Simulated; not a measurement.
Records of electronic-structure calculations.

### Fe(100) / 5.5 Å vacuum / Au(100) under bias

The cell holds 29 atoms: 17 Fe and 12 Au. Cell: a = 2.866 Å, b = 2.866 Å, c = 65.133 Å, α = 90.0°, β = 90.0°, γ = 90.0°. It derives from Fe and Au. Regions: left lead, 17 atoms (17 Fe); right lead, 12 atoms (12 Au). Vacuum lies along c.

- method: plane-wave DFT, PBE, PAW files, collinear spin; density and current solved under bias between two reservoirs (Landauer), atoms on ideal sites; PAW set soft_1 (and 2 further levels or steps)
- program: unnamed code
- settings of one run: cutoff 420 eV, 7×7×1 k-mesh, Fermi-Dirac occupations, smearing width 0.1 eV, left face Fe(100), right face Au(100), gap 5.5 A, plane to plane, PAW set soft 1, starting moments on Fe, summing to 51 μB
- cost: 2 runs, 2.6 h in all on 4 threads of Arm Neoverse V1, shared host (the runs of this entry)
- notes: The run is spin-polarised, with a total moment of 40.29 μB a cell (absolute 42.29). The program’s warnings: xc potential rough in thin density. Spin-orbit coupling is left out, which matters for Au. One magnetic start was tried, and the two spins conduct in parallel without mixing.
- conductance at 0 V: 2.0e13 S/m²
- current density at -1.6 V: -4.45e13 A/m²
- current density at -0.8 V: -2.12e13 A/m²
- current density at 0.8 V: 1.18e13 A/m²
- current density at 1.6 V: 2.08e13 A/m²
- voltage drop at 1.6 V: 1.57 V

The junction passes 2.1e13 A/m² at 1.6 V and has a conductance of 2.0e13 S/m² at 0 V. With 0.021 G0 per surface cell the junction is in the tunnelling regime.

[Hosts, paths, dates, database ids (printed as entryN), source tags and the programs' standing remarks are cut or masked in the printed files.]
